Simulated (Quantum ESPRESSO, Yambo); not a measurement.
# WSeS (2H monolayer (Janus)): Bethe-Salpeter spectra with Yambo, part 2 of 3

Wanted: excitons and ε₂ of WSeS (2H monolayer (Janus)), with cost.

Quantum ESPRESSO 7.5 and Yambo 5.3.0; PBE and many-body steps on it, plane waves. Known limits of the many-body steps: not at the basis limit; exchange with frozen shells missing; no spin-orbit coupling; bindings not settled in the k mesh.

So far. Step 4 (Screening and self-energy, 9×9×1 mesh, 86 bands …): The gap on the mesh goes from 1.69 eV to 2.65 eV, a correction of +0.96 eV. Step 5 (Excitons): The lowest state lies at 2.098 eV, 0.680 eV under the direct gap.

## 6. Levels from G0W0

This step: Bethe-Salpeter equation on PBE with G0W0 levels, plane waves, norm-conserving pseudopotentials.

bse3.in reads:

```
optics
bss
bse
em1s
dipoles
rim_cut
rim_w
RandQpts= 3000000
RandGvec= 100 RL
CUTGeo= "slab z"
RandGvecW= 9 RL
Chimod= "HARTREE"
BSKmod= "SEX"
BSEmod= "resonant"
BSSmod= "d"
BSENGexx= 30 Ry
BSENGBlk= 6 Ry
% BSEQptR
 1 | 1 |
%
% BSEBands
 15 | 22 |
%
% BEnRange
 0 | 6 | eV
%
% BDmRange
 0.1 | 0.1 | eV
%
BEnSteps= 121
% BLongDir
 1 | 0 | 0 |
%
% BndsRnXs
 1 | 50 |
%
NGsBlkXs= 6 Ry
% LongDrXs
 1 | 1 | 0 |
%
KfnQPdb= "E < ./gw1/ndb.QP"
WRbsWF
```

Run with:

```console
$ OMP_NUM_THREADS=1 mpirun -n 4 yambo -F bse3.in -J bse3,bse2_W -C bse3 > bse3.log
```

Output:

```text
 Yambo, version 5.3.0

 [02] CORE Variables Setup
 =========================

  [... cell, symmetries and grids as in the set-up ...]

  [02.05] Energies & Occupations
  ==============================

  [X] === General ===
  [X] Electronic Temperature                        :  0.000000  0.000000 [eV K]
  [X] Bosonic    Temperature                        :  0.000000  0.000000 [eV K]
  [X] Finite Temperature mode                       : no
  [X] El. density                                   :  0.24556E+24 [cm-3]
  [X] Fermi Level                                   :  1.401329 [eV]

  [X] === Gaps and Widths ===
  [X] Conduction Band Min                           :  1.694716 [eV]
  [X] Valence Band Max                              :  0.000000 [eV]
  [X] Filled Bands                                  :  18
  [X] Empty Bands                                   :   19   86
  [X] Direct Gap                                    :  1.694716 [eV]
  [X] Direct Gap localized at k                     :  12
  [X] Indirect Gap                                  :  1.694716 [eV]
  [X] Indirect Gap between kpts                     :  12  12
  [X] Last valence band width                       :  1.114604 [eV]
  [X] 1st conduction band width                     :  1.200854 [eV]

 [03] Transferred momenta grid and indexing
 ==========================================

 IBZ Q-points                                      :  12
 BZ  Q-points                                      :   81

 K/Q-points units:
 rlu = crystal or reduced units; cc = cartesian coordinates; iku = interal k-units

 Q [ 1]         [rlu]:  0.000000  0.000000  0.000000
 Q [ 2]         [rlu]:  0.16272E-16  0.11111       0.0000
 Q [ 3]         [rlu]:  0.32544E-16  0.22222       0.0000
[...]
[K+QP] === Gaps and Widths ===
  [K+QP] Conduction Band Min                        :  2.653145 [eV]
  [K+QP] Valence Band Max                           :  0.000000 [eV]
  [K+QP] Filled Bands                               :  18
  [K+QP] Empty Bands                                :   19   86
  [K+QP] Direct Gap                                 :  2.778153 [eV]
  [K+QP] Direct Gap localized at k                  :  12
  [K+QP] Indirect Gap                               :  2.653145 [eV]
  [K+QP] Indirect Gap between kpts                  :  12   7
  [K+QP] Last valence band width                    :  1.219815 [eV]
  [K+QP] 1st conduction band width                  :  1.161590 [eV]

  [coarse-grid] Minimum Bare Gap        [ev]:  1.694716
  [coarse-grid] Minimum Gap Correction  [ev]:  0.958429

  Eqp @ K [ 1]
  -75.07620 -48.61406 -48.61406 -48.57294 -48.57294 -48.55839 -39.30141 -39.16842
  -39.16842 -15.75634 -14.27147  -7.19720  -3.70804  -3.70804  -3.22200  -1.52837
  -1.528513 -0.126733  3.800616  3.800705  3.528074  3.528047  4.874388  5.734249
[...]
Eqp @ K [ 2]
[...]
Eqp @ K [ 3]
[...]
Eqp @ K [ 8]
[...]
Eqp @ K [ 9]
[...]
[... 5 further rows ...]
   10.20696  11.04391  11.52470  12.01521  12.20614  12.22802  12.60368  12.95077
   13.11208  13.53323  13.65282  14.05910  14.47409  14.85984  15.15452  15.17319

 [07] Dipoles
 ============

  [07.01] Setup: observables and procedures
  =========================================

  [WARNING] [r,Vnl^pseudo] included in position and velocity dipoles.

  [WARNING] In case H contains other non local terms, these are neglected

 [08] Static Dielectric Matrix
 =============================

    [09.01.05.03] Main kernel loop
    ==============================

    [09.01.05.04] Wave-Function Phases
    ==================================

    [BSE] WF phases found       :  85.24306 [o/o]

   [09.01.06] BSE solver(s) @q1
   ============================

   [09.01.07] Diago Solver @q1
   ===========================

 [12] Game Over & Game summary
```

Numbers from this step:

| Quantity | Value |
| --- | --- |
| transitions in the window | 1296 |
| direct gap of the transition levels | 2.778 eV |
| lowest state | 2.098 eV |
| first strong exciton (over a fiftieth of the strongest listed) | 2.098 eV |
| binding of the lowest state below the direct gap | 0.6799 eV |

The lowest state lies at 2.098 eV, 0.680 eV under the direct gap.

The Im polarisability of the sheet has structure finer than the step of the table below, so its rows give means over 0.2 eV, whole bins alone (the curve runs from 0 to 6 eV). Peaks (eV: height): BSE 2.10: 11.4, 2.45: 12.8, 2.85: 29.3, 3.45: 14.5, 4.25: 16.5, 4.90: 14.4, 5.60: 11.6; no electron-hole interaction 2.80: 9.77, 3.60: 27.7, 5.00: 16.7, 5.65: 14.6.

Sheet polarisability (bohr); field along x; broadening 0.1 eV; transition window only. Limits: finite bands, cutoff and mesh; exchange with frozen shells missing; no spin-orbit coupling; exciton not shown settled in the k mesh. Im polarisability of the sheet against photon energy; means over each step:

| photon energy (eV) | BSE | no electron-hole interaction |
| --- | --- | --- |
| 0.2 | 0.175 | 0.103 |
| 0.4 | 0.203 | 0.115 |
| 0.6 | 0.239 | 0.129 |
| 0.8 | 0.287 | 0.146 |
| 1.0 | 0.355 | 0.168 |
| 1.2 | 0.458 | 0.195 |
| 1.4 | 0.626 | 0.231 |
| 1.6 | 0.958 | 0.280 |
| 1.8 | 1.89 | 0.351 |
| 2.0 | 6.71 | 0.463 |
| 2.2 | 8.46 | 0.667 |
| 2.4 | 11.1 | 1.16 |
| 2.6 | 10.6 | 3.32 |
| 2.8 | 24.7 | 8.09 |
| 3.0 | 21.3 | 4.82 |
| 3.2 | 10.6 | 7.74 |
| 3.4 | 12.9 | 12.5 |
| 3.6 | 10.2 | 24.1 |
| 3.8 | 12.4 | 15.2 |
| 4.0 | 14.5 | 12.8 |
| 4.2 | 15.6 | 10.3 |
| 4.4 | 12.5 | 10.3 |
| 4.6 | 12.5 | 9.54 |
| 4.8 | 13.1 | 10.5 |
| 5.0 | 11.1 | 15.5 |
| 5.2 | 10.3 | 11.3 |
| 5.4 | 8.67 | 12.0 |
| 5.6 | 10.1 | 13.6 |
| 5.8 | 6.93 | 11.2 |

## 7. Triplet (no exchange term)

This step: Bethe-Salpeter equation on PBE with a scissors shift, plane waves, norm-conserving pseudopotentials.

bse4.in, as its differences from bse3.in of step 6:

```diff
@@ -15,3 +15,3 @@
 BSSmod= "d"
-BSENGexx= 30 Ry
+BSENGexx= 1 RL
 BSENGBlk= 6 Ry
@@ -40,3 +40,5 @@
 %
-KfnQPdb= "E < ./gw1/ndb.QP"
+% KfnQP_E
+ 1.083 | 1.0 | 1.0 |
+%
 WRbsWF
```

Run with:

```console
$ OMP_NUM_THREADS=1 mpirun -n 4 yambo -F bse4.in -J bse4,bse2_W -C bse4 > bse4.log
```

Output:

```text
 Yambo, version 5.3.0

 [02] CORE Variables Setup
 =========================

  [... cell, symmetries and grids as in the set-up ...]

  [02.05] Energies & Occupations
  ==============================

  [X] === General ===
  [X] Electronic Temperature                        :  0.000000  0.000000 [eV K]
  [X] Bosonic    Temperature                        :  0.000000  0.000000 [eV K]
  [X] Finite Temperature mode                       : no
  [X] El. density                                   :  0.24556E+24 [cm-3]
  [X] Fermi Level                                   :  1.401329 [eV]

  [X] === Gaps and Widths ===
  [X] Conduction Band Min                           :  1.694716 [eV]
  [X] Valence Band Max                              :  0.000000 [eV]
  [X] Filled Bands                                  :  18
  [X] Empty Bands                                   :   19   86
  [X] Direct Gap                                    :  1.694716 [eV]
  [X] Direct Gap localized at k                     :  12
  [X] Indirect Gap                                  :  1.694716 [eV]
  [X] Indirect Gap between kpts                     :  12  12
  [X] Last valence band width                       :  1.114604 [eV]
  [X] 1st conduction band width                     :  1.200854 [eV]

 [03] Transferred momenta grid and indexing
 ==========================================

 IBZ Q-points                                      :  12
 BZ  Q-points                                      :   81

 K/Q-points units:
 rlu = crystal or reduced units; cc = cartesian coordinates; iku = interal k-units

 Q [ 1]         [rlu]:  0.000000  0.000000  0.000000
 Q [ 2]         [rlu]:  0.16272E-16  0.11111       0.0000
 Q [ 3]         [rlu]:  0.32544E-16  0.22222       0.0000
[...]
[K+QP] === Gaps and Widths ===
  [K+QP] Conduction Band Min                        :  2.777716 [eV]
  [K+QP] Valence Band Max                           :  0.000000 [eV]
  [K+QP] Filled Bands                               :  18
  [K+QP] Empty Bands                                :   19   86
  [K+QP] Direct Gap                                 :  2.777716 [eV]
  [K+QP] Direct Gap localized at k                  :  12
  [K+QP] Indirect Gap                               :  2.777716 [eV]
  [K+QP] Indirect Gap between kpts                  :  12  12
  [K+QP] Last valence band width                    :  1.114604 [eV]
  [K+QP] 1st conduction band width                  :  1.200854 [eV]

  [coarse-grid] Minimum Bare Gap        [ev]:  1.694716
  [coarse-grid] Minimum Gap Correction  [ev]:  1.083000

  Eqp @ K [ 1]
  -74.05367 -47.59153 -47.59153 -47.55042 -47.55042 -47.53586 -38.27889 -38.14589
  -38.14589 -14.73381 -13.24894  -6.17468  -2.68552  -2.68552  -2.19947  -1.26874
  -1.268740 -0.063744  3.978570  3.978570  4.214898  4.214898  5.561240  6.421101
[...]
Eqp @ K [ 2]
[...]
Eqp @ K [ 3]
[...]
Eqp @ K [ 8]
[...]
Eqp @ K [ 9]
[...]
[... 5 further rows ...]
   10.15854  10.99550  11.47629  11.96679  12.15772  12.17960  12.55526  12.90235
   13.06366  13.48481  13.60440  14.01069  14.42568  14.81142  15.10610  15.12478

 [07] Dipoles
 ============

  [07.01] Setup: observables and procedures
  =========================================

  [WARNING] [r,Vnl^pseudo] included in position and velocity dipoles.

  [WARNING] In case H contains other non local terms, these are neglected

 [08] Static Dielectric Matrix
 =============================

    [09.01.05.03] Main kernel loop
    ==============================

    [09.01.05.04] Wave-Function Phases
    ==================================

    [BSE] WF phases found       :  85.24306 [o/o]

   [09.01.06] BSE solver(s) @q1
   ============================

   [09.01.07] Diago Solver @q1
   ===========================

 [12] Game Over & Game summary
```

The lowest triplet lies at 2.071 eV; without spin-orbit coupling triplets are dark, so no spectrum is read.

## 8. Beyond Tamm-Dancoff

bse5.in, as its differences from bse4.in of step 7:

```diff
@@ -13,5 +13,5 @@
 BSKmod= "SEX"
-BSEmod= "resonant"
+BSEmod= "coupling"
 BSSmod= "d"
-BSENGexx= 1 RL
+BSENGexx= 30 Ry
 BSENGBlk= 6 Ry
```

Run with:

```console
$ OMP_NUM_THREADS=1 mpirun -n 4 yambo -F bse5.in -J bse5,bse2_W -C bse5 > bse5.log
```

Output:

```text
 Yambo, version 5.3.0

 [02] CORE Variables Setup
 =========================

  [... cell, symmetries and grids as in the set-up ...]

  [02.05] Energies & Occupations
  ==============================

  [X] === General ===
  [X] Electronic Temperature                        :  0.000000  0.000000 [eV K]
  [X] Bosonic    Temperature                        :  0.000000  0.000000 [eV K]
  [X] Finite Temperature mode                       : no
  [X] El. density                                   :  0.24556E+24 [cm-3]
[...]
=========================================

  [WARNING] [r,Vnl^pseudo] included in position and velocity dipoles.

  [WARNING] In case H contains other non local terms, these are neglected

 [08] Static Dielectric Matrix
 =============================

    [09.01.05.03] Main kernel loop
    ==============================

    [09.01.05.04] Wave-Function Phases
    ==================================

    [BSE] WF phases found       :  85.24306 [o/o]

   [09.01.06] BSE solver(s) @q1
   ============================

   [09.01.07] Diago Solver @q1
   ===========================

   [WARNING] Parallel non-herm diag not yet implemented. Switching to LK

 [12] Game Over & Game summary
```

This step gave:

| Item | Value |
| --- | --- |
| transitions in the window | 1296 |
| direct gap of the transition levels | 2.778 eV |
| lowest state | 2.096 eV |
| first strong exciton (over a fiftieth of the strongest listed) | 2.096 eV |
| binding of the lowest state below the direct gap | 0.6812 eV |

The lowest state lies at 2.096 eV, 0.681 eV under the direct gap.

## 9. Finite momentum (q 2)

bse6.in, as its differences from bse5.in of step 8:

```diff
@@ -13,3 +13,3 @@
 BSKmod= "SEX"
-BSEmod= "coupling"
+BSEmod= "resonant"
 BSSmod= "d"
@@ -18,6 +18,6 @@
 % BSEQptR
- 1 | 1 |
+ 2 | 2 |
 %
 % BSEBands
- 15 | 22 |
+ 16 | 22 |
 %
```

Run with:

```console
$ OMP_NUM_THREADS=1 mpirun -n 4 yambo -F bse6.in -J bse6,bse2_W -C bse6 > bse6.log
```

Output:

```text
 Yambo, version 5.3.0

 [02] CORE Variables Setup
 =========================

  [... cell, symmetries and grids as in the set-up ...]

  [02.05] Energies & Occupations
  ==============================

  [X] === General ===
  [X] Electronic Temperature                        :  0.000000  0.000000 [eV K]
  [X] Bosonic    Temperature                        :  0.000000  0.000000 [eV K]
  [X] Finite Temperature mode                       : no
  [X] El. density                                   :  0.24556E+24 [cm-3]
[...]
[07] Dipoles
 ============

  [07.01] Setup: observables and procedures
  =========================================

  [WARNING] [r,Vnl^pseudo] included in position and velocity dipoles.

  [WARNING] In case H contains other non local terms, these are neglected

 [08] Static Dielectric Matrix
 =============================

    [09.01.05.03] Main kernel loop
    ==============================

    [09.01.05.04] Wave-Function Phases
    ==================================

    [BSE] WF phases found       :  84.52381 [o/o]

   [09.01.06] BSE solver(s) @q2
   ============================

   [09.01.07] Diago Solver @q2
   ===========================

 [12] Game Over & Game summary
```

Numbers from this step:

* transitions in the window: 972
* lowest state: 2.411 eV
* first strong exciton (over a fiftieth of the strongest listed): 2.449 eV

The lowest state lies at 2.411 eV.

The Im polarisability of the sheet has structure finer than the step of the table below, so its rows give means over 0.25 eV, whole bins alone (the curve runs from 0 to 6 eV). Peaks (eV: height): BSE 4.050: 0.337, 5.350: 0.417; no electron-hole interaction 4.750: 0.781, 5.450: 0.744.

Sheet polarisability (bohr); longitudinal response along q; broadening 0.1 eV; transition window only; momentum transfer q number 2. Limits: finite bands, cutoff and mesh; exchange with frozen shells missing; no spin-orbit coupling; exciton not shown settled in the k mesh. Table of Im polarisability of the sheet by photon energy; means over each step:

| photon energy (eV) | BSE | no electron-hole interaction |
| --- | --- | --- |
| 0.25 | 0.0119 | 0.0166 |
| 0.50 | 0.0127 | 0.0176 |
| 0.75 | 0.0136 | 0.0188 |
| 1.00 | 0.0147 | 0.0201 |
| 1.25 | 0.0161 | 0.0217 |
| 1.50 | 0.0180 | 0.0235 |
| 1.75 | 0.0208 | 0.0258 |
| 2.00 | 0.0259 | 0.0286 |
| 2.25 | 0.0402 | 0.0325 |
| 2.50 | 0.118 | 0.0386 |
| 2.75 | 0.160 | 0.0514 |
| 3.00 | 0.217 | 0.109 |
| 3.25 | 0.247 | 0.229 |
| 3.50 | 0.219 | 0.246 |
| 3.75 | 0.265 | 0.333 |
| 4.00 | 0.326 | 0.392 |
| 4.25 | 0.317 | 0.397 |
| 4.50 | 0.281 | 0.553 |
| 4.75 | 0.270 | 0.734 |
| 5.00 | 0.276 | 0.652 |
| 5.25 | 0.389 | 0.600 |
| 5.50 | 0.384 | 0.670 |
| 5.75 | 0.362 | 0.587 |

## 10. Finite momentum (q 3)

bse7.in, as its differences from bse6.in of step 9:

```diff
@@ -18,3 +18,3 @@
 % BSEQptR
- 2 | 2 |
+ 3 | 3 |
 %
```

Run with:

```console
$ OMP_NUM_THREADS=1 mpirun -n 4 yambo -F bse7.in -J bse7,bse2_W -C bse7 > bse7.log
```

Output:

```text
 Yambo, version 5.3.0

 [02] CORE Variables Setup
 =========================

  [... cell, symmetries and grids as in the set-up ...]

  [02.05] Energies & Occupations
  ==============================

  [X] === General ===
  [X] Electronic Temperature                        :  0.000000  0.000000 [eV K]
  [X] Bosonic    Temperature                        :  0.000000  0.000000 [eV K]
  [X] Finite Temperature mode                       : no
  [X] El. density                                   :  0.24556E+24 [cm-3]
[...]
[07] Dipoles
 ============

  [07.01] Setup: observables and procedures
  =========================================

  [WARNING] [r,Vnl^pseudo] included in position and velocity dipoles.

  [WARNING] In case H contains other non local terms, these are neglected

 [08] Static Dielectric Matrix
 =============================

    [09.01.05.03] Main kernel loop
    ==============================

    [09.01.05.04] Wave-Function Phases
    ==================================

    [BSE] WF phases found       :  84.52381 [o/o]

   [09.01.06] BSE solver(s) @q3
   ============================

   [09.01.07] Diago Solver @q3
   ===========================

 [12] Game Over & Game summary
```

Numbers from this step:

```
transitions in the window                                      : 972
lowest state                                                   : 2.424 eV
first strong exciton (over a fiftieth of the strongest listed) : 2.424 eV
```

The lowest state lies at 2.424 eV.

## 11. RPA with local fields (no direct term)

bse8.in reads:

```
optics
bss
bse
em1s
dipoles
rim_cut
rim_w
RandQpts= 3000000
RandGvec= 100 RL
CUTGeo= "slab z"
RandGvecW= 9 RL
Chimod= "HARTREE"
BSKmod= "HARTREE"
BSEmod= "resonant"
BSSmod= "h"
BSENGexx= 30 Ry
BSENGBlk= 6 Ry
% BSEQptR
 1 | 1 |
%
% BSEBands
 13 | 25 |
%
% BEnRange
 0 | 8 | eV
%
% BDmRange
 0.1 | 0.1 | eV
%
BEnSteps= 161
% BLongDir
 1 | 0 | 0 |
%
% BndsRnXs
 1 | 50 |
%
NGsBlkXs= 6 Ry
% LongDrXs
 1 | 1 | 0 |
%
% KfnQP_E
 1.083 | 1.0 | 1.0 |
%
BSHayTrs= -0.02
```

Run with:

```console
$ OMP_NUM_THREADS=1 mpirun -n 4 yambo -F bse8.in -J bse8,bse2_W -C bse8 > bse8.log
```

Output:

```text
 Yambo, version 5.3.0

 [02] CORE Variables Setup
 =========================

  [... cell, symmetries and grids as in the set-up ...]

  [02.05] Energies & Occupations
  ==============================

  [X] === General ===
  [X] Electronic Temperature                        :  0.000000  0.000000 [eV K]
  [X] Bosonic    Temperature                        :  0.000000  0.000000 [eV K]
  [X] Finite Temperature mode                       : no
  [X] El. density                                   :  0.24556E+24 [cm-3]
[...]
Found compatible q grid: 2D
    q_min[ 1 ]:  0.11111      0.14395E-11   0.0000     [rlu]
     0.111111  0.055556  0.000000 [iku]
    q_min[ 2 ]:  0.16272E-16  0.11111       0.0000     [rlu]
     0.39444E-11  0.11111       0.0000     [iku]
    G-vectors :   9

    [09.01.05.02] Main kernel loop
    ==============================

   [09.01.06] BSE solver(s) @q1
   ============================

   [09.01.07] Haydock Solver in the optics basis @q1 using the hermitian scheme
   ============================================================================

   Accuracy (requested)      : -0.020000 [o/o]
   Iterations                :  127

 [12] Game Over & Game summary
```

Numbers from this step:

```
transitions in the window           : 3402
direct gap of the transition levels : 2.778 eV
```

The Im polarisability of the sheet has structure finer than the step of the table below, so its rows give means over 0.25 eV, whole bins alone (the curve runs from 0 to 8 eV). Peaks (eV: height): BSE 3.800: 16.2, 4.150: 24.3, 4.900: 24.2, 5.600: 18.5, 5.950: 13.2, 6.600: 11.6, 7.450: 9.59; no electron-hole interaction 2.800: 9.42, 3.550: 23.0, 4.050: 24.6, 4.850: 19.1, 5.600: 19.2, 6.550: 13.7, 7.200: 10.9.

Sheet polarisability (bohr); field along x; broadening 0.1 eV; transition window only. Limits: finite bands, cutoff and mesh; exchange with frozen shells missing; no spin-orbit coupling. Im polarisability of the sheet against photon energy; means over each step:

| photon energy (eV) | BSE | no electron-hole interaction |
| --- | --- | --- |
| 0.25 | 0.104 | 0.115 |
| 0.50 | 0.118 | 0.132 |
| 0.75 | 0.135 | 0.152 |
| 1.00 | 0.157 | 0.178 |
| 1.25 | 0.186 | 0.213 |
| 1.50 | 0.226 | 0.263 |
| 1.75 | 0.285 | 0.337 |
| 2.00 | 0.383 | 0.462 |
| 2.25 | 0.588 | 0.734 |
| 2.50 | 1.35 | 1.80 |
| 2.75 | 5.47 | 6.99 |
| 3.00 | 2.72 | 3.34 |
| 3.25 | 2.41 | 3.94 |
| 3.50 | 8.35 | 16.2 |
| 3.75 | 14.0 | 19.8 |
| 4.00 | 17.0 | 20.2 |
| 4.25 | 20.9 | 16.2 |
| 4.50 | 16.4 | 15.4 |
| 4.75 | 22.5 | 18.0 |
| 5.00 | 18.2 | 15.2 |
| 5.25 | 11.7 | 11.9 |
| 5.50 | 13.8 | 14.6 |
| 5.75 | 13.3 | 12.9 |
| 6.00 | 11.2 | 10.6 |
| 6.25 | 8.10 | 9.07 |
| 6.50 | 9.57 | 11.9 |
| 6.75 | 9.22 | 9.06 |
| 7.00 | 6.65 | 7.51 |
| 7.25 | 8.95 | 10.4 |
| 7.50 | 8.99 | 9.40 |
| 7.75 | 7.99 | 7.45 |

[end of part 2 of 3]

[Paths, hosts, dates, memory and timing lines, banners, echoed tables and standing remarks are left out of the program output.]

[Logs are printed without paths, hosts, clocks, repeated set-up lines and the standing remarks that a program may print on its own settings, such as how far it seeks lower states.]

[Runs of the session that timed out or met a known fault of the program may be left out.]

[Hosts, paths, dates, database ids (printed as entryN), source tags and the programs' standing remarks are cut or masked in the printed files.]
